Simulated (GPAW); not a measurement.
Records of electronic-structure calculations.

```
! title: Work function of alpha-Ga2S3 ferroelectric layer monolayer at several levels
! method: GPAW, PAW setups; slab in vacuum (and 2 further levels or steps)
! program: GPAW 26.7.0
! settings of one run: mode pw, cutoff 400 eV, PBE, k mesh (9, 9), fermi-dirac smearing, smearing width 0.05 eV, nbands 200, dipole on, probe 4.8 Å, vac 7 Å
! cost: 9 runs, 10 min in all on 1 thread of INTEL XEON PLATINUM 8581C at 2.10GHz (Emerald Rapids), shared host (the runs of this entry)
! notes: The levels nearest the Fermi level on the mesh lie 1.61 eV apart, so the slab is gapped there: the smearing puts the Fermi level inside the gap, and from either face the ionisation energy is the work function plus 0.86 eV. Both are Kohn-Sham levels on the mesh, and semilocal gaps are too small, so the affinity tends to come out too large and the ionisation energy too small. Work functions of a gapped slab move with the place of the Fermi level in the gap; over the runs without a planted fault the highest filled level on the mesh lies 6.80 (lcao) to 7.28 eV (vdW-DF2) under the upper vacuum level. The relaxation of atoms and cell ran in a fully periodic cell without the dipole layer, so the atoms of this polar layer felt a small spurious field. The layer’s cell and atoms come from the relaxation; spin-orbit coupling and temperature are left out.
! work function, upper and lower face (Fermi level placed in the gap by the smearing): 6.029 and 4.558 eV
! ionisation energy from the upper face (highest filled level on the mesh): 6.89 eV
! electron affinity from the upper face (lowest empty Kohn-Sham level on the mesh): 5.29 eV
! dipole along the normal: -0.0943 e Å
CELL_PARAMETERS angstrom
3.65444 0.00000 0.00000
-1.82722 3.16484 0.00000
0.00000 0.00000 19.98970
ATOMIC_POSITIONS crystal
S 0.00000 0.00000 0.35018
Ga 0.33333 0.66667 0.40346
S 0.33333 0.66667 0.51549
Ga 0.66667 0.33333 0.59226
S 0.00000 0.00000 0.64982
```

[Logs are printed without paths, hosts, clocks, repeated set-up lines and the standing remarks that a program may print on its own settings, such as how far it seeks lower states.]

[Hosts, paths, dates, database ids (printed as entryN), source tags and the programs' standing remarks are cut or masked in the printed files.]
